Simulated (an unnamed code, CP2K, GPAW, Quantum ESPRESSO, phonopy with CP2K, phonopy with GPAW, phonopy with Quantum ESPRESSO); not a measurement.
**BaBe (Pm-3m): zone-centre modes from displaced atoms**

Aim: the zone-centre modes of BaBe (Pm-3m) from the forces on displaced atoms, in more than one program.

Program: the unnamed code. Level of theory: DFT PBE, scalar-relativistic, plane waves, PAW (first level). Results are calculated unless marked as measured.

The structure was built from a prototype and need not be the compound's stable phase.

## Step 1: Starting point

It takes space group Pm-3m (No. 221, cubic). The conventional cell has a = 4.071 Å, b = 4.071 Å, c = 4.071 Å, α = 90.00°, β = 90.00°, γ = 90.00°. Nearest to Ba lie 8 Be at 3.53 Å. Be has 8 Ba at 3.53 Å nearest. Farther neighbours are not listed.

## Step 2: A first look

A cheap run with smearing and empty bands tells whether the crystal has a gap, which sets the smearing width and the k meshes later on.

Contents of input.yaml:

```yaml
crystal:
  lattice:
    - [4.07062084, 0.0, 0.0]
    - [0.0, 4.07062084, 0.0]
    - [0.0, 0.0, 4.07062084]
  atoms:
    - { symbol: Ba, position: [0.0, 0.0, 0.0] }
    - { symbol: Be, position: [0.5, 0.5, 0.5] }
kpoints:
  mp_grid: { grid: [4, 4, 4] }
hamiltonian:
  xc: pbe
scf:
  occupations: { method: gaussian, width: 0.1 }
output:
  forces: true
  stress: true
  eigenvalues: true
```

The run is started by

```bash
> dft run input.yaml --threads 2 --pin off --max-ram 5120MiB --backend cpu --events-out ev --progress --plain --runs-dir out
```

Numbers of over 12 decimals in the logs are rounded to 6 here.

The program printed:

```text
Engine: dft, aarch64-unknown-linux-gnu
Pseudopotentials: kind: paw
Pseudopotential: Ba, paw, valence charge 10, recommended cutoff 420 eV (normal), Ba.paw
Pseudopotential: Be, paw, valence charge 2, recommended cutoff 420 eV (normal), Be.paw
Functional definition: PBE
  parameter kappa = 0.804
  parameter beta = 0.066725
  exchange = pbe_x(kappa = kappa, mu = beta*pi^2/3)
  correlation = pbe_c(beta = beta)
Crystal: 2 atoms, lattice volume = 67.450 Å³
Basis set: ecut = 420 eV, 1357 PW (Γ), exchange–correlation on 60×60×60 points (8 copies of the dense FFT grid, shifted against one another)
Bands: 10, of which v1, the nominal top of the filled ones, is band 6 counted from 1 (5 counted from 0)
Symmetry: 48 space group operations
Space group: Pm-3m (ITA 221), of the structure as read, at distance tolerance 4.1e-5 Å
k-points: 10 of 64
Non-local potential: Ba, projectors of the file, l = 0: 3, l = 1: 2, l = 2: 2, l = 3: 2
[...]
E_smearing   = -0.011022  (= −TS)
  E_closure    = -0.000000  (closes the sum)
  Σ components = -6041.032238   (vs F -6041.032238, Δ=0.00e0)
--- Forces (eV/Å), atoms counted from 1 ---
  atom   1  Ba    -0.00000000    -0.00000000     0.00000000
  atom   2  Be     0.00000000     0.00000000     0.00000000
  max |Σ_I F_I| component: 1.07e-31 eV/Å
--- Stress (GPa, compression-positive) ---
       -2.387541       0.000000       0.000000
        0.000000      -2.387541      -0.000000
        0.000000       0.000000      -2.387541
  P = ⅓ Tr σ = -2.3875 GPa (-23.875 kbar)
--- Band table (eV; the first three rows and the last of 10) ---
  k-point 0: bands = ["-22.0779", "-7.0351", "-7.0351", "-7.0351", "1.6625", "6.7284", "6.7284", "8.8002", "8.8002", "8.8002"]
  k-point 1: bands = ["-22.0560", "-7.3565", "-7.0039", "-7.0039", "2.3642", "6.0538", "7.0467", "8.0543", "8.0543", "9.2954"]
  k-point 2: bands = ["-22.0338", "-7.6493", "-6.9723", "-6.9723", "3.7661", "4.3025", "7.4784", "7.5038", "7.5038", "10.9277"]
  k-point 9: bands = ["-21.9501", "-7.4465", "-7.4465", "-7.4465", "4.8681", "4.8681", "4.8681", "5.2623", "11.7397", "11.7397"]
[key lines of the parts left out:]
SCF converged after 6 iterations
Free energy (F): -6041.032238 eV
Fermi energy:    5.968957 eV
```

Run time: 0.39 s. Hardware: 2 threads of Arm Neoverse V2, shared host; peak memory 0.41 GiB.

Numbers from this step:

```
pressure          : -2.388 GPa
volume per atom   : 33.73 Å³
gap on the k-mesh : 0 eV
```

No gap opens on this mesh, so smearing is kept; the start stands at -2.4 GPa.

## Step 3: Relaxation

Harmonic phonons need atoms free of forces, and the cell at zero pressure is wanted, so the reference level first brings cell and atoms to rest.

input.yaml, the sections that differ from step 2:

```yaml
kpoints:
  mp_grid: { grid: [10, 10, 10] }
output:
  forces: true
  stress: true
  eigenvalues: true
  write_density: true
  write_potential: true
  elf: true
  volumetric_format: npy
relax:
  adjacent_minimum: "off"
  f_tol: 0.005
  max_steps: 80
  cell: { stress_tol: 0.05 }
# crystal, hamiltonian, scf: as in step 2
```

The program printed:

```text
[...]
Crystal: 2 atoms, lattice volume = 67.450 Å³
Basis set: ecut = 420 eV, 1357 PW (Γ), exchange–correlation on 60×60×60 points (8 copies of the dense FFT grid, shifted against one another)
Bands: 10, of which v1, the nominal top of the filled ones, is band 6 counted from 1 (5 counted from 0)
Symmetry: 48 space group operations
[...]
k-points: 56 of 1000
[...]
SCF iter   1: F=—  HF=-6041.045070 eV  |F-HF|=—  |Δ(HF+E_count)|=         —  Δρ=9.95e-4  dr2=3.39e-4  ethr=1.77e-3  ⟨swp⟩=7.2  Hψ=4843  notcnv=0
[...]
SCF iter   6: F=-6041.046124 eV  HF=-6041.046124 eV  |F-HF|=4.94e-9  |Δ(HF+E_count)|=   4.02e-7  Δρ=3.06e-6  dr2=9.18e-9  ethr=8.33e-10  ⟨swp⟩=7.9  Hψ=4577  notcnv=0
SCF 1 converged in 6 iterations: F = -6041.046124 eV  dr2 = 9.18e-9
[...]
relax step   1: F+E_penalty+E_count = -6041.04612375 eV  Δ(F+E_penalty+E_count) = +0.000e0 eV  max|allowed force component| = 5.095e-31 eV/Å  Δτ_max = 0.0000 Å  P = -1.816 GPa  Ω = 67.450 Å³  (6 SCF iters, dr2 threshold 1.00e-7 eV, accepted)
[...]
relax step   2: F+E_penalty+E_count = -6041.08163144 eV  Δ(F+E_penalty+E_count) = -3.551e-2 eV  max|allowed force component| = 7.396e-32 eV/Å  Δτ_max = 0.0000 Å  P = -0.466 GPa  Ω = 62.658 Å³  energy of the carried Pulay correction = +1.679e-4 eV  (4 SCF iters, dr2 threshold 2.00e-7 eV, accepted)
[...]
relax step   4: F+E_penalty+E_count = -6041.08362785 eV  Δ(F+E_penalty+E_count) = -3.028e-5 eV  max|allowed force component| = 7.396e-32 eV/Å  Δτ_max = 0.0000 Å  P = -0.002 GPa  Ω = 61.344 Å³  energy of the carried Pulay correction = +2.161e-4 eV  (4 SCF iters, dr2 threshold 1.12e-8 eV, accepted)
[...]
relax step   5: F+E_penalty+E_count = -6041.08346309 eV  Δ(F+E_penalty+E_count) = +1.648e-4 eV  max|allowed force component| = 1.274e-31 eV/Å  Δτ_max = 0.0000 Å  P = -0.005 GPa  Ω = 61.344 Å³  stress off target by 4.83e-3 GPa  SCF on the basis re-selected at this cell (its energy is not comparable with the rows above)  (6 SCF iters)
basis re-selected at this cell: Δ(F+E_penalty+E_count) = +1.648e-4 eV, ΔP = -0.003 GPa vs the last step (what re-selecting the basis moved, of the pressure what is left beyond the Pulay correction that the steps carried, after the strain that the cell walked since its last selection, with what the two solves' SCF thresholds leave and, on support functions, any second-order correction that the steps lacked; it is no measure of the basis error at this ecutwfc). The dense FFT grid was sized anew with the basis: this SCF ran on 27×27×27 points, the steps before it on 30×30×30, so part of this shift can come from that change (see relax.cell in the input reference). [rest of the remark cut]
SCF converged after 6 iterations
Free energy (F): -6041.083463 eV
[...]
Internal energy: -6041.073983 eV  (E = F + TS)
E sigma→0 (E₀):  -6041.078723 eV
Entropy (-TS):   -0.009480 eV (-4.740 meV/atom)
Fermi energy:    6.724134 eV
[...]
--- Stress (GPa, compression-positive) ---
       -0.004829      -0.000000       0.000000
       -0.000000      -0.004829      -0.000000
       -0.000000      -0.000000      -0.004829
  P = ⅓ Tr σ = -0.0048 GPa (-0.048 kbar)
--- Band table (eV; the first three rows and the last of 56) ---
[...]
--- Relaxed structure (4 steps of the walk, 4 accepted, 1 SCFs on fresh bases) ---
  F+E_penalty+E_count = -6041.08346309 eV   max|allowed force component| = 1.274e-31 eV/Å   (the final SCF, on the basis selected at the relaxed cell)
  cell:  # Å, volume = 61.3442 Å³
    - [3.943888, 0, 0]
    - [0, 3.943888, 0.0]
    - [0, 0.0, 3.943888]
  atoms:
    - { symbol: Ba, position: [0, 0, 0] }
    - { symbol: Be, position: [0.5, 0.5, 0.5] }
```

Wall time 6.5 s (2 threads); peak memory 0.5 GiB; 13 s of CPU time.

Step by step:

```tsv
step	energy less that of the first step (eV)	largest force component (eV/Å)	pressure (GPa)	volume (Å³)
1	0.0000	0.0000	-1.82	67.45
2	-0.0355	0.0000	-0.47	62.66
3	-0.0375	0.0000	0.07	61.16
4	-0.0375	0.0000	0.00	61.34
5*	-0.0373	0.0000	0.00	61.34
```

Relaxation steps marked * repeat the geometry before them on a plane-wave basis chosen anew for their cell, so energy and pressure can jump there.

Forces are held to the 48 operations that the run works with; a distortion that breaks them can't arise in this run.

```tsv
conventional cell, symmetrised	before	after	change
a (Å)	4.071	3.944	-3.1 %
b (Å)	4.071	3.944	-3.1 %
c (Å)	4.071	3.944	-3.1 %
volume (Å³/atom)	33.73	30.67	-9.1 %
```

The relaxed structure:

```xyz
2
Lattice="3.9439 0.0000 0.0000 0.0000 3.9439 0.0000 0.0000 0.0000 3.9439" Properties=species:S:1:pos:R:3 pbc="T T T"
Ba    0.0000    0.0000    0.0000
Be    1.9719    1.9719    1.9719
```

Worked out from the results:

```
pressure        : -0.004829 GPa
volume per atom : 30.67 Å³
```

## Step 4: Relaxation

The search is taken up again from its last cell.

input.yaml, the sections that differ from step 3:

```yaml
crystal:
  lattice:
    - [3.9438881901, 0.0, 0.0]
    - [0.0, 3.9438881901, 0.0]
    - [0.0, 0.0, 3.9438881901]
  atoms:
    - { symbol: Ba, position: [0.0, 0.0, 0.0] }
    - { symbol: Be, position: [0.5, 0.5, 0.5] }
output:
  forces: true
  stress: true
  eigenvalues: true
# kpoints, hamiltonian, scf, relax: as in step 3
```

The program printed:

```text
[...]
Crystal: 2 atoms, lattice volume = 61.344 Å³
Basis set: ecut = 420 eV, 1213 PW (Γ), exchange–correlation on 54×54×54 points (8 copies of the dense FFT grid, shifted against one another)
Bands: 10, of which v1, the nominal top of the filled ones, is band 6 counted from 1 (5 counted from 0)
Symmetry: 48 space group operations
[...]
k-points: 56 of 1000
[...]
SCF iter   1: F=—  HF=-6041.082975 eV  |F-HF|=—  |Δ(HF+E_count)|=         —  Δρ=1.00e-3  dr2=3.81e-4  ethr=1.77e-3  ⟨swp⟩=7.4  Hψ=4875  notcnv=0
[...]
SCF iter   6: F=-6041.083463 eV  HF=-6041.083463 eV  |F-HF|=3.62e-8  |Δ(HF+E_count)|=   3.33e-7  Δρ=6.69e-6  dr2=5.10e-8  ethr=8.33e-10  ⟨swp⟩=4.6  Hψ=3328  notcnv=0
SCF 1 converged in 6 iterations: F = -6041.083463 eV  dr2 = 5.10e-8
[...]
relax step   1: F+E_penalty+E_count = -6041.08346307 eV  Δ(F+E_penalty+E_count) = +0.000e0 eV  max|allowed force component| = 9.696e-31 eV/Å  Δτ_max = 0.0000 Å  P = -0.005 GPa  Ω = 61.344 Å³  (6 SCF iters, dr2 threshold 1.00e-7 eV, accepted)
[...]
SCF 2 converged in 5 iterations: F = -6041.083463 eV  dr2 = 1.84e-12
relax step   2: F+E_penalty+E_count = -6041.08346309 eV  Δ(F+E_penalty+E_count) = -1.722e-8 eV  max|allowed force component| = 1.446e-30 eV/Å  Δτ_max = 0.0000 Å  P = -0.005 GPa  Ω = 61.344 Å³  stress off target by 4.83e-3 GPa  SCF on the basis re-selected at this cell (its energy is not comparable with the rows above)  (5 SCF iters)
basis re-selected at this cell: Δ(F+E_penalty+E_count) = -1.722e-8 eV, ΔP = -0.000 GPa vs the last step (what re-selecting the basis moved, of the pressure what is left beyond the Pulay correction that the steps carried, after the strain that the cell walked since its last selection, with what the two solves' SCF thresholds leave and, on support functions, any second-order correction that the steps lacked; it is no m [...]
SCF converged after 5 iterations
Free energy (F): -6041.083463 eV
[...]
Internal energy: -6041.073983 eV  (E = F + TS)
E sigma→0 (E₀):  -6041.078723 eV
Entropy (-TS):   -0.009480 eV (-4.740 meV/atom)
Fermi energy:    6.724133 eV
[...]
--- Stress (GPa, compression-positive) ---
       -0.004830       0.000000      -0.000000
        0.000000      -0.004830       0.000000
        0.000000       0.000000      -0.004830
  P = ⅓ Tr σ = -0.0048 GPa (-0.048 kbar)
--- Band table (eV; the first three rows and the last of 56) ---
[...]
--- Relaxed structure (1 steps of the walk, 1 accepted, 1 SCFs on fresh bases) ---
[...]
cell:  # Å, volume = 61.3442 Å³
    - [3.9438881901, 0.0, 0.0]
    - [0.0, 3.9438881901, 0.0]
    - [0.0, 0.0, 3.9438881901]
  atoms:
    - { symbol: Ba, position: [0.0, 0.0, 0.0] }
    - { symbol: Be, position: [0.500000, 0.500000, 0.500000] }
```

Wall time 2.7 s (2 threads); peak memory 0.48 GiB.

Little changed from the start: no atom moved by 0.005 Å and no cell edge by 0.1 %.

Numbers from this step:

- pressure: -0.004830 GPa

## Step 5: Tight relaxation

Linear response wants forces and stress near zero, so the relaxation is tightened. Mesh or smearing change with it, which can move the cell a little.

input.yaml, the sections that differ from step 4:

```yaml
scf:
  occupations: { method: methfessel_paxton, width: 0.15 }
relax:
  adjacent_minimum: "off"
  f_tol: 0.001
  max_steps: 60
  cell: { stress_tol: 0.01 }
# crystal, kpoints, hamiltonian, output: as in step 4
```

The program printed:

```text
[...]
Crystal: 2 atoms, lattice volume = 61.344 Å³
Basis set: ecut = 420 eV, 1213 PW (Γ), exchange–correlation on 54×54×54 points (8 copies of the dense FFT grid, shifted against one another)
Bands: 10, of which v1, the nominal top of the filled ones, is band 6 counted from 1 (5 counted from 0)
Symmetry: 48 space group operations
[...]
k-points: 56 of 1000
[...]
SCF iter   1: F=—  HF=-6041.078317 eV  |F-HF|=—  |Δ(HF+E_count)|=         —  Δρ=1.00e-3  dr2=3.74e-4  ethr=1.77e-3  ⟨swp⟩=7.1  Hψ=4729  notcnv=0
[...]
SCF iter   6: F=-6041.078812 eV  HF=-6041.078812 eV  |F-HF|=3.80e-8  |Δ(HF+E_count)|=   3.39e-7  S|Δr|=    0.00e0  Δρ=6.85e-6  dr2=5.34e-8  ethr=8.33e-10  ⟨swp⟩=4.2  Hψ=3251  notcnv=0
SCF 1 converged in 6 iterations: F = -6041.078812 eV  dr2 = 5.34e-8
[...]
relax step   1: F+E_penalty+E_count = -6041.07881152 eV  Δ(F+E_penalty+E_count) = +0.000e0 eV  max|allowed force component| = 1.841e-30 eV/Å  Δτ_max = 0.0000 Å  P = -0.014 GPa  Ω = 61.344 Å³  (6 SCF iters, dr2 threshold 1.00e-7 eV, accepted)
[...]
relax step   2: F+E_penalty+E_count = -6041.07881448 eV  Δ(F+E_penalty+E_count) = -2.957e-6 eV  max|allowed force component| = 3.533e-31 eV/Å  Δτ_max = 0.0000 Å  P = -0.002 GPa  Ω = 61.311 Å³  energy of the carried Pulay correction = +1.227e-6 eV  (3 SCF iters, dr2 threshold 4.97e-10 eV, accepted)
[...]
relax step   3: F+E_penalty+E_count = -6041.07881424 eV  Δ(F+E_penalty+E_count) = +2.463e-7 eV  max|allowed force component| = 3.944e-31 eV/Å  Δτ_max = 0.0000 Å  P = -0.002 GPa  Ω = 61.311 Å³  stress off target by 1.96e-3 GPa  SCF on the basis re-selected at this cell (its energy is not comparable with the rows above)  (9 SCF iters)
[...]
SCF converged after 9 iterations
Stability not checked: this state was not tested for a lower state beside it, because cold or Methfessel-Paxton smearing, or corrected tetrahedra, fill the levels in a way that the test cannot read (fill_not_monotonic; see scf.lower_state_search)
Free energy (F): -6041.078814 eV
[...]
Internal energy: -6041.078246 eV  (E = F + TS)
E sigma→0 (E₀):  -6041.078672 eV
Entropy (-TS):   -0.000568 eV (-0.284 meV/atom)
Fermi energy:    6.722746 eV
[...]
--- Stress (GPa, compression-positive) ---
       -0.001959       0.000000      -0.000000
        0.000000      -0.001959      -0.000000
       -0.000000      -0.000000      -0.001959
  P = ⅓ Tr σ = -0.0020 GPa (-0.020 kbar)
--- Band table (eV; the first three rows and the last of 56) ---
[...]
--- Relaxed structure (2 steps of the walk, 2 accepted, 1 SCFs on fresh bases) ---
[...]
cell:  # Å, volume = 61.3106 Å³
    - [3.943168, 0, 0]
    - [0, 3.943168, 0]
    - [0, 0, 3.943168]
  atoms:
    - { symbol: Ba, position: [0, 0, 0] }
    - { symbol: Be, position: [0.500000, 0.500000, 0.500000] }
```

It took 3.7 s on 2 threads; peak memory 0.48 GiB.

Little changed from the start: no atom moved by 0.005 Å and no cell edge by 0.1 %.

Numbers from this step:

```
pressure        : -0.001959 GPa
volume per atom : 30.66 Å³
```

The pressure is down to 0.002 GPa, small enough for phonons.

## Step 6: Linear response in the unnamed code

Linear response needs no supercell and no finite shift, so it serves as the reference.

Contents of input.yaml:

```yaml
crystal:
  lattice:
    - [3.9431678573, 0.0, 0.0]
    - [0.0, 3.9431678573, 0.0]
    - [0.0, 0.0, 3.9431678573]
  atoms:
    - { symbol: Ba, position: [0.0, 0.0, 0.0] }
    - { symbol: Be, position: [0.5, 0.5, 0.5] }
kpoints:
  mp_grid: { grid: [10, 10, 10] }
hamiltonian:
  xc: pbe
scf:
  occupations: { method: fermi_dirac, width: 0.1 }
output:
  eigenvalues: true
phonons:
  method: dfpt
```

The program printed:

```text
[...]
Crystal: 2 atoms, lattice volume = 61.311 Å³
Basis set: ecut = 420 eV, 1213 PW (Γ), exchange–correlation on 54×54×54 points (8 copies of the dense FFT grid, shifted against one another)
Bands: 10, of which v1, the nominal top of the filled ones, is band 6 counted from 1 (5 counted from 0)
Symmetry: 48 space group operations
k-points: 126 of 1000 (irreducible under 8 space group operations, time reversal used)
[...]
SCF iter   1: F=—  HF=-6041.107230 eV  |F-HF|=—  |Δ(HF+E_count)|=         —  Δρ=1.01e-3  dr2=4.25e-4  ethr=1.77e-3  ⟨swp⟩=7.3  Hψ=10970  notcnv=0
[...]
SCF iter   9: F=-6041.107737 eV  HF=-6041.107737 eV  |F-HF|=7.28e-12  |Δ(HF+E_count)|=  1.01e-10  Δρ=8.18e-8  dr2=7.94e-12  ethr=1.00e-12  ⟨swp⟩=4.6  Hψ=6232  notcnv=0
SCF 1 converged in 9 iterations: F = -6041.107737 eV  dr2 = 7.94e-12
[...]
DFPT response loops at Γ: preconditioner auto → Kerker (q_TF=auto, 2.079 Å⁻¹) (partly filled bands, converged f_vac=0.000); β = 1.00, the filter's whole step (`scf.mixing.beta` (0.50) is not read by the response loops under this deck's `scf.mixing.preconditioner`; to damp them name `kerker` or `kerker_dos`, under which they read `scf.mixing.beta`, and type it under 1.00, their step now; both keys bind the ground state too); Broyden in place of MSR1
SCF converged after 9 iterations
Free energy (F): -6041.107737 eV
[...]
Internal energy: -6041.051936 eV  (E = F + TS)
E sigma→0 (E₀):  -6041.079836 eV
Entropy (-TS):   -0.055802 eV (-27.901 meV/atom)
Fermi energy:    6.769813 eV
[...]
--- Band table (eV; the first three rows and the last of 126) ---
[...]
--- Phonons (Γ-DFPT): 2 representative perturbations + reference, on 126 of 1000 k-points (Σ response iterations 6) ---
  k mesh reduced under 8 symmetry operations, with k and −k counted as one. Each operation leaves every solved perturbation unchanged. A smaller set is not used because it would not reduce the number of displacements times k-points to solve
  ASR residual: 5.396e-5 → 0.000e0 eV/Å²; symmetrization residual: 1.186e-7 eV/Å²
  ASR residual per site (eV/Å²): 2.61e-5 5.40e-5
  Γ frequencies (cm⁻¹): 0.00 0.00 0.00 247.78 247.78 247.78
  non-analytic LO–TO correction: not included (Born effective charges unavailable; polar crystals: no LO–TO splitting at Γ)
```

Elapsed: 9.3 s, on 2 threads; peak memory 0.69 GiB; 18 s of CPU time.

Numbers from this step:

```yaml
sum_rule_residual_before_enforcement: 5.40e-5 eV/Å²
highest_optical_zone_centre_mode_no_lo_to_term: 247.8 cm⁻¹
lowest_optical_zone_centre_mode: 247.8 cm⁻¹
```

No LO-TO term; unit eigenvectors of the mass-weighted matrix. Modes at Γ, with each element's share of the kinetic energy:

```tsv
mode	frequency (cm⁻¹)	symmetry	Ba %	Be %
1	0.0	T1u	94	6
2	0.0	T1u	94	6
3	0.0	T1u	94	6
4	247.8	T1u	6	94
5	247.8	T1u	6	94
6	247.8	T1u	6	94
```

Displacements in mode 4 (247.8 cm⁻¹), the largest set to 1:
```
Ba1  0.00  0.00 -0.07
Be2  0.00  0.00  1.00
```

The lowest optical mode at Γ lies at 248 cm⁻¹.

[end of part 1 of 3]

[Host names and launcher messages were left out of these logs when they were recorded.]

[Logs are printed without paths, hosts, clocks, repeated set-up lines and the standing remarks that a program may print on its own settings, such as how far it seeks lower states.]

[Hosts, paths, dates, database ids (printed as entryN), source tags and the programs' standing remarks are cut or masked in the printed files.]

[This study's Quantum ESPRESSO runs used version 7.5.]
